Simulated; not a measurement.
## MgSnO3 (model cell, started as cubic perovskite with Sn in the octahedra): a soft mode frozen in

Aim: this structure of MgSnO3 (model cell, started as cubic perovskite with Sn in the octahedra) is to be tested for unstable modes, and one is followed downhill.

Calculated with an electronic-structure code; DFT PBEsol, scalar-relativistic, plane waves, PAW; PAW set soft_1.

The structure was built from a prototype and need not be the compound's stable phase.

## (1) Starting point

Symmetry: Pm-3m, No. 221, cubic system. The conventional cell has a = 3.986 Å, b = 3.986 Å, c = 3.986 Å, α = 90.00°, β = 90.00°, γ = 90.00°. Nearest to Mg lie 12 O at 2.82 Å. Nearest to Sn lie 6 O at 1.99 Å. Nearest to O lie 2 Sn at 1.99 Å. Farther neighbours and most contacts between anions are not listed.

## (2) Response at finite wavevector

The cell comes from relaxations at this level that are not shown. Stability and thermal properties need the whole zone. Linear response on a 2×2×2 q mesh gives force constants as far as a supercell of that size would, and the tensors from the zone-centre run are typed in so that the long-range dipole term is interpolated apart.

Input file input.yaml:

```yaml
crystal:
  lattice:
    - [3.9858775945, 0.0, 0.0]
    - [0.0, 3.9858775945, 0.0]
    - [0.0, 0.0, 3.9858775945]
  atoms:
    - { symbol: Mg, position: [0.0, 0.0, 0.0] }
    - { symbol: Sn, position: [0.5, 0.5, 0.5] }
    - { symbol: O, position: [0.5, 0.5, 0.0] }
    - { symbol: O, position: [0.5, 0.0, 0.5] }
    - { symbol: O, position: [0.0, 0.5, 0.5] }
kpoints:
  mp_grid: { grid: [12, 12, 12] }
hamiltonian:
  xc: pbesol
  pseudopotentials: { kind: paw, paw: { folder: soft_1 }, xc_functional: pbe }
scf:
  occupations: { method: fixed }
output:
  eigenvalues: true
phonons:
  method: dfpt
  qmesh: [2, 2, 2]
  temperatures: { t_max: 1000, t_step: 50 }
  qpath:
    path:
      - [[0.0, 0.0, 0.0], [0.0, 0.5, 0.0], [0.5, 0.5, 0.0], [0.0, 0.0, 0.0], [0.5, 0.5, 0.5], [0.0, 0.5, 0.0]]
      - [[0.5, 0.5, 0.5], [0.5, 0.5, 0.0]]
    npoints: 10
  non_analytic_term:
    high_frequency_dielectric_tensor: [[4.2923, 0.0, 0.0], [0.0, 4.2923, 0.0], [0.0, 0.0, 4.2923]]
    born_effective_charges:
      - { species: Mg, tensor: [[2.6599, 0.0, 0.0], [0.0, 2.6599, 0.0], [0.0, 0.0, 2.6599]] }
      - { species: Sn, tensor: [[3.9691, 0.0, 0.0], [0.0, 3.9691, 0.0], [0.0, 0.0, 3.9691]] }
      - { species: O, tensor: [[-1.7405, 0.0, 0.0], [0.0, -1.7405, 0.0], [0.0, 0.0, -3.1479]] }
      - { species: O, tensor: [[-1.7405, 0.0, 0.0], [0.0, -3.1479, 0.0], [0.0, 0.0, -1.7405]] }
      - { species: O, tensor: [[-3.1479, 0.0, 0.0], [0.0, -1.7405, 0.0], [0.0, 0.0, -1.7405]] }
    source: "zone-centre run at this cell"
```

The run is started by

```
> dft run input.yaml --threads 8 --pin off --max-ram 16384MiB --backend cpu --events-out ev --progress --plain --runs-dir out
```

Numbers of over 12 decimals in the logs are rounded to 6 here.

What it wrote:

```text
Engine: dft, aarch64-unknown-linux-gnu
Pseudopotentials: kind: paw
Pseudopotential: Mg, paw, valence charge 10, recommended cutoff 420 eV (normal), soft_1/Mg.paw
Pseudopotential: Sn, paw, valence charge 14, recommended cutoff 420 eV (normal), soft_1/Sn.paw
Pseudopotential: O, paw, valence charge 6, recommended cutoff 420 eV (normal), soft_1/O.paw
Functional definition: PBEsol
  exchange = pbesol_x
  correlation = pbesol_c
Crystal: 5 atoms, lattice volume = 63.325 Å³
Basis set: ecut = 420 eV, 1237 PW (Γ), exchange–correlation on 54×54×54 points (8 copies of the dense FFT grid, shifted against one another)
Bands: 26, of which v1, the nominal top of the filled ones, is band 21 counted from 1 (20 counted from 0)
Symmetry: 48 space group operations
k-points: 84 of 1728
Non-local potential: Mg, projectors of the file, l = 0: 3, l = 1: 2, l = 2: 1
Non-local potential: Sn, projectors of the file, l = 0: 2, l = 1: 2, l = 2: 2, l = 3: 1
Non-local potential: O, projectors of the file, l = 0: 2, l = 1: 2, l = 2: 1
PAW form: soft (Blöchl's): semilocal exchange-correlation on the pseudo side does not see the compensation charge
PAW frozen core: Mg, regenerated for the run's functional, and the local potential with it (the file was generated under x = pbe(κ = 0.804, μ = 0.219515), c = pbe(β = 0.066725))
PAW frozen core: Sn, regenerated for the run's functional, and the local potential with it (the file was generated under x = pbe(κ = 0.804, μ = 0.219515), c = pbe(β = 0.066725))
PAW frozen core: O, regenerated for the run's functional, and the local potential with it (the file was generated under x = pbe(κ = 0.804, μ = 0.219515), c = pbe(β = 0.066725))
PAW one-centre angular grid: Mg, 110 points (default); XC on 64 Gauss nodes
PAW one-centre angular grid: Sn, 590 points (default); XC on 64 Gauss nodes
PAW one-centre angular grid: O, 110 points (default); XC on 64 Gauss nodes
Initial density: superposition of atomic densities (chi_scale 0.1, normalization cell, long waves kept (reshape's long-wave potential 0.02 eV rms))
Initial wavefunctions: pseudopotential atomic-orbital guess
Functional: x = pbesol(κ = 0.804, μ = 0.123457), c = pbesol(β = 0.046)
SCF iter   1: F=—  HF=-9544.735854 eV  |F-HF|=—  |Δ(HF+E_count)|=         —  Δρ=6.62e-2  dr2=2.04e0  ethr=3.10e-3  ⟨swp⟩=4.4  Hψ=9447  notcnv=0  defer=238
preconditioner: auto → Resta (q_TF=auto, 2.548 Å⁻¹)  ε∞=3.4  [insulator: Δε(μ)=1.338 eV  Ē_g=17.431 eV  n_scr=18 (ndim 8)  ℏωp=27.2 eV  f_vac=0.000  ε∞_Penn≈3.4]
SCF iter   2: F=—  HF=-9544.437803 eV  |F-HF|=—  |Δ(HF+E_count)|=   2.98e-1  Δρ=3.40e-2  dr2=3.93e-1  ethr=3.10e-3  ⟨swp⟩=3.0  Hψ=4724  notcnv=0  defer=234
SCF iter   3: F=—  HF=-9544.444301 eV  |F-HF|=—  |Δ(HF+E_count)|=   6.50e-3  Δρ=1.05e-2  dr2=7.51e-2  ethr=9.35e-4  ⟨swp⟩=2.3  Hψ=3803  notcnv=0  defer=243
SCF iter   4: F=—  HF=-9544.443783 eV  |F-HF|=—  |Δ(HF+E_count)|=   5.18e-4  Δρ=2.11e-3  dr2=2.34e-3  ethr=1.79e-4  ⟨swp⟩=2.0  Hψ=2988  notcnv=0  defer=244
SCF iter   5: F=—  HF=-9544.445056 eV  |F-HF|=—  |Δ(HF+E_count)|=   1.27e-3  Δρ=6.33e-4  dr2=3.32e-4  ethr=5.56e-6  ⟨swp⟩=2.4  Hψ=3244  notcnv=0  defer=244
SCF iter   6: F=—  HF=-9544.445061 eV  |F-HF|=—  |Δ(HF+E_count)|=   5.67e-6  Δρ=1.19e-4  dr2=6.25e-6  ethr=7.91e-7  ⟨swp⟩=2.0  Hψ=3061  notcnv=0  defer=244
SCF iter   7: F=—  HF=-9544.445064 eV  |F-HF|=—  |Δ(HF+E_count)|=   2.58e-6  Δρ=2.08e-5  dr2=2.22e-7  ethr=1.49e-8  ⟨swp⟩=2.3  Hψ=3364  notcnv=0  defer=85
SCF iter   8: F=—  HF=-9544.445063 eV  |F-HF|=—  |Δ(HF+E_count)|=   5.22e-7  Δρ=2.70e-6  dr2=3.28e-9  ethr=5.28e-10  ⟨swp⟩=2.2  Hψ=3857  notcnv=0  defer=85
SCF iter   9: F=—  HF=-9544.445063 eV  |F-HF|=—  |Δ(HF+E_count)|=  9.28e-10  Δρ=7.89e-7  dr2=3.73e-10  ethr=7.81e-12  ⟨swp⟩=2.0  Hψ=3724  notcnv=0  defer=85
SCF iter  10: F=—  HF=-9544.445063 eV  |F-HF|=—  |Δ(HF+E_count)|=  8.55e-11  Δρ=2.00e-7  dr2=2.40e-11  ethr=1.00e-12  ⟨swp⟩=2.0  Hψ=3614  notcnv=0  defer=85
SCF iter  11: F=-9544.445063 eV  HF=-9544.445063 eV  |F-HF|=0.00e0  |Δ(HF+E_count)|=  9.09e-12  Δρ=4.23e-8  dr2=7.53e-13  ethr=1.00e-12  ⟨swp⟩=12.3  Hψ=12540  notcnv=0
SCF 1 converged in 11 iterations: F = -9544.445063 eV  dr2 = 7.53e-13
  greatest PAW one-centre occupation: 1.000 electrons in one spin orbital (limit 2), on the Mg atom at site 0 (counted from 0), in its partial waves of l = 0
NSCF: frozen V_eff on 84 k-points
NSCF: frozen V_eff on 343 k-points
DFPT response loops at q = (0, 0, 0) (fractional): preconditioner auto → Resta (q_TF=auto, 2.548 Å⁻¹)  ε∞=7.9 (no band partly filled); β = 1.00, the filter's whole step (`scf.mixing.beta` (0.50) is not read by the response loops at its default; to damp them type it under 1.00, their step now; it binds the ground state too); Broyden in place of MSR1
NSCF: frozen V_eff on 686 k-points
DFPT response loops at q = (0, 0, -0.5) (fractional): mixed as the last ones told, above
NSCF: frozen V_eff on 686 k-points
DFPT response loops at q = (0, -0.5, -0.5) (fractional): mixed as the last ones told, above
NSCF: frozen V_eff on 686 k-points
DFPT response loops at q = (-0.5, -0.5, -0.5) (fractional): mixed as the last ones told, above
SCF converged after 11 iterations
Free energy (F): -9544.445063 eV
Harris-Foulkes:  -9544.445063 eV  (|F-HF|=0.00e0)
Internal energy: -9544.445063 eV  (E = F + TS)
E sigma→0 (E₀):  -9544.445063 eV
Fermi energy:    7.770896 eV
--- Per-component energies (eV) ---
  E_band       = -427.224257
  E_kinetic    = 747.495413
  E_local      = -3613.334387  (includes V_loc(G=0)·N_el)
  E_nonlocal   = 502.095595
  E_hartree    = 1414.811600
  E_xc         = -362.253769
  E_vxc        = -386.009636  (∫ρ·V_xc dr)
  E_paw        = -5064.152236  (= ΣΔE_a)
  E_vpaw       = -507.096881  (= ΣTr[D̂ρ^β])
  E_aug_tail   = 0.002413  (compensation charges beyond the density's cutoff)
  E_ewald      = -3169.559258
  E_core_change = 0.449566  (= ΣΔE_core)
  E_smearing   = -0.000000  (= −TS)
  E_closure    = -0.000000  (closes the sum)
  Σ components = -9544.445063   (vs F -9544.445063, Δ=0.00e0)
--- Band table (eV; the first three rows and the last of 84) ---
  k-point 0: bands = [... 17 lower, 6.5373, 6.6502, 6.6502, 6.6502, 8.7445, 10.3816, 16.7264, 16.7264, ... 1 higher]
  k-point 1: bands = [... 17 lower, 6.5257, 6.6158, 6.6370, 6.6370, 9.0060, 10.5674, 16.4230, 16.8410, ... 1 higher]
  k-point 2: bands = [... 17 lower, 6.4734, 6.5247, 6.6201, 6.6201, 9.5782, 11.1054, 15.8278, 17.1628, ... 1 higher]
  k-point 83: bands = [... 17 lower, 7.1930, 7.7709, 7.7709, 7.7709, 10.4172, 15.2963, 15.2963, 15.2963, ... 1 higher]
--- Phonons (Γ-DFPT): 4 representative perturbations + reference (Σ response iterations 15) ---
  ASR residual: 5.868e-5 → 0.000e0 eV/Å²; symmetrization residual: 4.224e-6 eV/Å²
  ASR residual per site (eV/Å²): 5.87e-5 1.18e-5 3.83e-5 3.83e-5 3.83e-5
  Γ frequencies (cm⁻¹): -249.28 -249.28 -249.28 -189.03 -189.03 -189.03 0.00 0.00 0.00 230.33 230.33 230.33 777.94 777.94 777.94
--- Phonons (arbitrary-q DFPT): 4 irreducible q on the 2×2×2 mesh ---
  q = [0.0000, 0.0000, 0.0000] (star 1, of the zone-centre solve; hermiticity 2.62e-7, symmetrization 1.90e-12): -249.28 -249.28 -249.28 -189.03 -189.03 -189.03 -0.00 -0.00 0.00 230.33 230.33 230.33 777.94 777.94 777.94
  q = [0.0000, 0.0000, -0.5000] (star 3, 9 solved perturbations in 2646 linear systems a pass and spin channel, the states on 343 of 1728 k-point pairs; hermiticity 2.09e-7, symmetrization 3.28e-13): -227.13 -227.13 -151.25 -151.25 -149.15 155.74 155.74 167.82 167.82 186.59 209.15 359.55 779.16 779.16 834.16
  q = [0.0000, -0.5000, -0.5000] (star 3, 9 solved perturbations in 2646 linear systems a pass and spin channel, the states on 343 of 1728 k-point pairs; hermiticity 4.09e-7, symmetrization 1.34e-13): -322.92 -242.74 -242.74 -144.83 -57.71 -57.71 148.08 202.77 202.77 316.86 362.50 362.50 651.57 781.61 864.82
  q = [-0.5000, -0.5000, -0.5000] (star 1, 4 solved perturbations in 931 linear systems a pass and spin channel, the states on 343 of 1728 k-point pairs; hermiticity 3.92e-8, symmetrization 2.06e-13): -325.45 -325.45 -325.45 -223.06 -223.06 -223.06 295.84 295.84 295.84 349.07 349.07 349.07 649.71 649.71 891.20
  sum rule: each row above includes the acoustic sum rule's correction from the zone centre's row sums; it moved no ω² by more than (0.81 cm⁻¹)²
  mesh force constants: q→R imaginary residual 6.34e-18; ASR residual 5.868e-5 → 0.000e0 eV/Å²; symmetrization residual 4.974e-14 eV/Å²
  interpolated dispersion: 63 rows × 15 modes
  density of states and harmonic sums: on the 16×16×16 q-mesh, interpolated from the force constants of a 2×2×2 supercell (with the dipole–dipole term of supplied tensors)
  largest difference from the sums on the solved wave vectors: F 9.11e-2 eV, S 1.38e-4 and C_V 4.61e-5 eV/K
  zero-point energy: 0.239637 eV/cell   skipped modes (ω ≤ 0): 904, of them read as no rigid motion or as one in doubt: 901 (5.459e0 modes/cell left out, lowest -325.45 cm⁻¹)   left out of the sums: 3.64e-1 of the cell's modes: C_V's classical limit lies that fraction below 3 k_B per atom; for a crystal, a wire or a layer, F and S can be off by more, and a phonons.interpolated_qmesh denser along its periods is the remedy for the sampling
```

It took 3.7 min on 8 threads of Arm Neoverse V2, shared host; peak memory 1.6 GiB.

Reading the cycles: dr2 is the Hartree energy of the density residual (eV), the measure of convergence; HF is the Harris–Foulkes estimate of the energy, which meets the free energy F at convergence.

This step gave:

```
gap on the k-mesh                                       : 0.9736 eV
volume per atom                                         : 12.66 Å³
sum-rule residual before enforcement                    : 5.87e-5 eV/Å²
lowest frequency on the path                            : -325.5 cm⁻¹
point group                                             : m-3m
highest frequency on the path or at a solved wavevector : 891.3 cm⁻¹
highest optical mode at the zone centre (no LO-TO term) : 777.9 cm⁻¹
lowest optical zone-centre mode                         : -249.3 cm⁻¹
lowest mode on the q mesh (acoustic modes at Γ apart)   : -325.4 cm⁻¹
```

Frequencies (cm⁻¹) solved at each irreducible wavevector; negative means imaginary. Frequencies by wavevector, by row:

```
q in reciprocal lattice units  star  mode 1  mode 2  mode 3  mode 4  mode 13  mode 14  mode 15
                        0 0 0     1  -249.3  -249.3  -249.3    -189    777.9    777.9    777.9
                     0 0 -0.5     3  -227.1  -227.1  -151.2  -151.2    779.2    779.2    834.2
                  0 -0.5 -0.5     3  -322.9  -242.7  -242.7  -144.8    651.6    781.6    864.8
               -0.5 -0.5 -0.5     1  -325.4  -325.4  -325.4  -223.1    649.7    649.7    891.2
```

Interpolated from a 2×2×2 q mesh, rough between the solved points, with the LO-TO term (at Γ the limit along the path; where Γ stands inside the path, tables give the limit on arrival). Phonon branches along the path, in cm⁻¹:

```
    point  branch 1  branch 2  branch 3  branch 4  branch 12  branch 13  branch 14  branch 15
        Γ      -249      -249      -189      -189        316        778        778        858
  halfway      -239      -239      -170      -167        333        778        778        847
        X      -227      -227      -151      -151        360        779        779        834
  halfway      -279      -222      -204      -202        369        704        780        863
        M      -323      -243      -243      -145        362        652        782        865
  halfway      -261      -223      -220      -174        345        729        780        867
        Γ      -249      -249      -189      -189        316        778        778        858
  halfway      -251      -251      -248      -185        358        727        727        884
        R      -326      -326      -326      -223        349        650        650        891
  halfway      -275      -274      -228      -218        371        690        725        884
        X      -227      -227      -151      -151        360        779        779        834
jump to R      -326      -326      -326      -223        349        650        650        891
  halfway      -324      -272      -272      -208        359        651        709        887
        M      -323      -243      -243      -145        362        652        782        865
```

Symmetry leaves 4 wavevectors to solve. The lowest mode among them, the acoustic zeros apart, lies at q = (-0.5, -0.5, -0.5) and is imaginary, 325.4i cm⁻¹, so the energy falls along it.

## (3) The mode frozen in, largest atomic shift 0 Å

The mode followed lies at q = (0, -0.5, -0.5) with frequency 322.9i cm⁻¹, one of the unstable modes though not the softest. At small amplitude the distorted cell has space group no. 127 by a symmetry search on the positions. The undistorted cell that holds it gives the zero of energy on the same k mesh.

System of this step: MgSnO3 (model cell, started as cubic perovskite with Sn in the octahedra). Symmetry: Pm-3m, No. 221, cubic system. The conventional cell has a = 3.986 Å, b = 3.986 Å, c = 3.986 Å, α = 90.00°, β = 90.00°, γ = 90.00°. Nearest to Mg lie 12 O at 2.82 Å. Sn has 6 O at 1.99 Å nearest. Nearest to O lie 2 Sn at 1.99 Å. Nearest to O lie 2 Sn at 1.99 Å. Farther neighbours and most contacts between anions are not listed.

Input file input.yaml:

```yaml
crystal:
  lattice:
    - [-3.9858775945, 0.0, 0.0]
    - [0.0, -3.9858775945, -3.9858775945]
    - [0.0, -3.9858775945, 3.9858775945]
  atoms:
    - { symbol: Mg, position: [0.0, 0.5, 0.5] }
    - { symbol: Mg, position: [0.0, 0.0, 0.0] }
    - { symbol: Sn, position: [0.5, 0.0, 0.5] }
    - { symbol: Sn, position: [0.5, 0.5, 0.0] }
    - { symbol: O, position: [0.5, 0.25, 0.25] }
    - { symbol: O, position: [0.5, 0.75, 0.75] }
    - { symbol: O, position: [0.5, 0.25, 0.75] }
    - { symbol: O, position: [0.5, 0.75, 0.25] }
    - { symbol: O, position: [0.0, 0.0, 0.5] }
    - { symbol: O, position: [0.0, 0.5, 0.0] }
kpoints:
  mp_grid: { grid: [6, 6, 6] }
hamiltonian:
  xc: pbesol
  pseudopotentials: { kind: paw, paw: { folder: soft_1 }, xc_functional: pbe }
scf:
  occupations: { method: gaussian, width: 0.02 }
output:
  forces: true
  stress: true
  eigenvalues: true
```

What it wrote:

```text
[...]
Crystal: 10 atoms, lattice volume = 126.649 Å³
Basis set: ecut = 420 eV, 2465 PW (Γ), exchange–correlation on 54×80×80 points (8 copies of the dense FFT grid, shifted against one another)
Bands: 52, of which v1, the nominal top of the filled ones, is band 42 counted from 1 (41 counted from 0)
Symmetry: 32 space group operations
[...]
k-points: 40 of 216
[...]
k-point 0: bands = [... 38 lower, 6.6502, 6.6502, 7.1767, 7.7427, 8.7446, 10.3817, 12.5012, 14.8271, ... 5 higher]
  k-point 1: bands = [... 38 lower, 6.6202, 6.6838, 6.9828, 7.6283, 9.2199, 10.7432, 12.4225, 14.5571, ... 5 higher]
  k-point 2: bands = [... 38 lower, 6.5401, 6.6171, 6.8454, 7.3825, 10.1301, 11.6891, 11.9845, 13.9836, ... 5 higher]
  k-point 39: bands = [... 38 lower, 7.1767, 7.1767, 7.7427, 7.7427, 12.5012, 12.5012, 14.8272, 14.8272, ... 5 higher]
[key lines of the parts left out:]
SCF converged after 7 iterations
Free energy (F): -19088.890102 eV
Fermi energy:    8.257972 eV
P = ⅓ Tr σ = -0.0008 GPa (-0.008 kbar)
```

Run time: 2.9 s. Hardware: 8 threads; peak memory 0.66 GiB; 20 s of CPU time.

This step gave:

```yaml
pressure: -8.16e-4 GPa
energy_from_the_undistorted_cell: 0 meV/atom
```

At this level the gap is 0.97 eV on the k-mesh of the self-consistent run, which can miss the band edges.

## (4) The mode frozen in, largest atomic shift 0.6 Å

The atoms are moved along the unstable eigenvector, the largest shift by 0.6 Å, with the cell fixed.

input.yaml, the sections that differ from step 3:

```yaml
crystal:
  lattice:
    - [-3.9858775945, 0.0, 0.0]
    - [0.0, -3.9858775945, -3.9858775945]
    - [0.0, -3.9858775945, 3.9858775945]
  atoms:
    - { symbol: Mg, position: [0.0, 0.5, 0.5] }
    - { symbol: Mg, position: [0.0, 0.0, 0.0] }
    - { symbol: Sn, position: [0.5, 0.0, 0.5] }
    - { symbol: Sn, position: [0.5, 0.5, 0.0] }
    - { symbol: O, position: [0.5, 0.1747342667, 0.1747342667] }
    - { symbol: O, position: [0.5, 0.8252657333, 0.8252657333] }
    - { symbol: O, position: [0.5, 0.3252657333, 0.6747342667] }
    - { symbol: O, position: [0.5, 0.6747342667, 0.3252657333] }
    - { symbol: O, position: [0.0, 0.0, 0.5] }
    - { symbol: O, position: [0.0, 0.5, 0.0] }
# kpoints, hamiltonian, scf, output: as in step 3
```

What it wrote:

```text
[...]
Crystal: 10 atoms, lattice volume = 126.649 Å³
Basis set: ecut = 420 eV, 2465 PW (Γ), exchange–correlation on 54×80×80 points (8 copies of the dense FFT grid, shifted against one another)
Bands: 52, of which v1, the nominal top of the filled ones, is band 42 counted from 1 (41 counted from 0)
Symmetry: 16 space group operations
[...]
k-points: 40 of 216
[...]
k-point 0: bands = [... 38 lower, 6.3464, 6.6561, 7.0092, 7.0092, 8.6732, 11.2668, 12.9526, 14.3214, ... 4 higher]
  k-point 1: bands = [... 38 lower, 6.3256, 6.4564, 6.8600, 7.0047, 9.2200, 11.3800, 12.8954, 13.7608, ... 4 higher]
  k-point 2: bands = [... 38 lower, 6.2896, 6.4190, 6.7951, 6.9749, 10.2311, 11.7435, 12.3475, 13.0751, ... 4 higher]
  k-point 39: bands = [... 38 lower, 7.1492, 7.1492, 7.1886, 7.1886, 13.5440, 13.5440, 13.6043, 13.6043, ... 4 higher]
[key lines of the parts left out:]
SCF converged after 8 iterations
Free energy (F): -19091.241132 eV
Fermi energy:    8.030852 eV
P = ⅓ Tr σ = -8.2202 GPa (-82.202 kbar)
```

Wall time 2.8 s (8 threads); peak memory 0.66 GiB.

Numbers from this step:

- pressure: -8.220 GPa
- gap on the k-mesh: 1.285 eV
- energy from the undistorted cell: -235.1 meV/atom

The energy, extrapolated to zero smearing, is -235.10 meV/atom against the undistorted cell.

The run ends at a pressure of -8.22 GPa, with forces up to 0.70 eV/Å.

(Continued in part 2 of 2.)

[Logs are printed without paths, hosts, clocks, repeated set-up lines and the standing remarks that a program may print on its own settings, such as how far it seeks lower states.]

[Hosts, paths, dates, database ids (printed as entryN), source tags and the programs' standing remarks are cut or masked in the printed files.]
